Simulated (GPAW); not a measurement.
Entries from a set of simulations; values are calculated unless marked as measured.

### The basis that the transmission of graphene, current along armchair, 3 cells wide; one C replaced by N needs

The cell holds 96 atoms: 95 C and 1 N. Its edges and angles: a = 7.380 Å, b = 12.000 Å, c = 34.087 Å, α = 90.0°, β = 90.0°, γ = 90.0°. Regions: left lead, 36 atoms (36 C); channel, 24 atoms (23 C and 1 N); right lead, 36 atoms (36 C). Vacuum lies along b. The structure is stacked along c, and the current runs across the ab planes.

| Quantity | Value |
| --- | --- |
| method | GPAW LCAO, PAW setups; Landauer transmission from Green's functions with principal layers (ASE), zero bias (and 1 further level or step) |
| program | GPAW 26.7.0 |
| settings of one run | szp(dzp) basis, PBE, grid spacing 0.18 Å, smearing width 0.1 eV, energies (-1.5, 1.5, 0.075) eV, broadening 0.001 eV, 6×1×2 SCF mesh, 8 k-points along the leads, period 8.52169 Å, temperature 300 K, bias (0.1, 0.2, 0.5, 1, 1.5, 2) V, repeats 2 |
| cost | 4 runs, 60 min in all on 1 thread of Arm Neoverse V1, shared host (the runs of this entry) |
| notes | The geometry was built from estimated bond lengths and not relaxed, so the numbers describe this model structure. The run had no spin polarisation, so a magnetic state, which chains and small molecules with open shells often have, wasn’t tested. The currents use the zero-bias T(E) throughout, which holds only while the bias is small against the distance to the nearest feature. |
| conductance | 0.113 G₀ |
| transmission at the Fermi level, mean of the spins | 0.113 |

In the szp basis the junction conducts 0.113 G₀ at 300 K, with T = 0.113 a spin at the Fermi level; the sz basis reaches that conductance within 10 %. Measured against the first run (szp), the nearest curve is that of szp-LDA (r.m.s. 0.014) and the farthest that of sz (0.15).

[Hosts, paths, dates, database ids (printed as entryN), source tags and the programs' standing remarks are cut or masked in the printed files.]
